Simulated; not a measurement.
Entries from a set of simulations; values are calculated unless marked as measured.

```
! title: Lattice dynamics of BiSb (model cell, started as NiAs type)
! method: DFT PBEsol, scalar-relativistic, plane waves, PAW
! program: unnamed code
! settings of one run: cutoff 420 eV, 10×10×6 k-mesh, 2×2×1 q-mesh, Methfessel-Paxton occupations, smearing width 0.15 eV
! cost: 2 runs, 5.1 min in all on 4 threads of Arm Neoverse V2, shared host (the runs of this entry)
! notes: The structure was built from a prototype and need not be the compound’s stable phase. The program’s warnings: vibrations at or below zero. The q mesh is too sparse to interpolate, so only the solved wavevectors are given. With no gap, or one that is small against the smearing, the frequencies hang on the k mesh and the smearing, most of all near Kohn anomalies. Spin-orbit coupling is left out, which can matter for the heavy elements here. The starting cell was built on a prototype and not taken from a measurement, so the phase need not exist. These are harmonic frequencies at zero temperature: [rest of the remark cut]
! space group (within 0.01 Å): P6_3/mmc
! volume per atom: 31.6 Å³
! electronic character: no gap on this mesh
! highest optical mode at the zone centre (no LO-TO term): 123 cm⁻¹
! lowest optical zone-centre mode: -76.9 cm⁻¹
! lowest mode on the q mesh (acoustic modes at Γ apart): -76.9 cm⁻¹
! imaginary modes on the 2×2×1 q mesh: yes
CELL_PARAMETERS angstrom
4.34944 0.00000 0.00000
-2.17472 3.76672 0.00000
0.00000 0.00000 7.72215
ATOMIC_POSITIONS crystal
Bi 0.00000 0.00000 0.00000
Bi 0.00000 0.00000 0.50000
Sb 0.33333 0.66667 0.25000
Sb 0.66667 0.33333 0.75000
```

```
! title: BiAs (model cell, started as wurtzite): from the cell to its phonons
! method: DFT PBEsol, scalar-relativistic, plane waves, PAW
! program: unnamed code
! settings of one run: cutoff 420 eV, 10×10×6 k-mesh, 2×2×1 q-mesh, Methfessel-Paxton occupations, smearing width 0.15 eV
! cost: 2 runs, 6 min in all on 4 threads of Arm Neoverse V2, shared host (the runs of this entry)
! notes: The structure was built from a prototype and need not be the compound’s stable phase. The program’s warnings: phonon interpolation lacks dipole term and vibrations at or below zero. The q mesh is too sparse to interpolate, so only the solved wavevectors are given. With no gap, or one that is small against the smearing, the frequencies hang on the k mesh and the smearing, most of all near Kohn anomalies. Spin-orbit coupling is left out, which can matter for the heavy elements here. The starting cell was built on a prototype and not taken from a measurement, so the phase need not exist. [rest of the remark cut]
! space group (within 0.01 Å): P6_3mc
! volume per atom: 33.6 Å³
! electronic character: no gap on this mesh
! highest optical mode at the zone centre (no LO-TO term): 173 cm⁻¹
! lowest optical zone-centre mode: 20.5 cm⁻¹
! lowest mode on the q mesh (acoustic modes at Γ apart): -7.0 cm⁻¹
! imaginary modes on the 2×2×1 q mesh: one or more, weakly
CELL_PARAMETERS angstrom
4.97898 0.00000 0.00000
-2.48949 4.31193 0.00000
0.00000 0.00000 6.25982
ATOMIC_POSITIONS crystal
Bi 0.33333 0.66667 0.96576
Bi 0.66667 0.33333 0.46576
As 0.33333 0.66667 0.40924
As 0.66667 0.33333 0.90924
```

[Logs are printed without paths, hosts, clocks, repeated set-up lines and the standing remarks that a program may print on its own settings, such as how far it seeks lower states.]

[Hosts, paths, dates, database ids (printed as entryN), source tags and the programs' standing remarks are cut or masked in the printed files.]
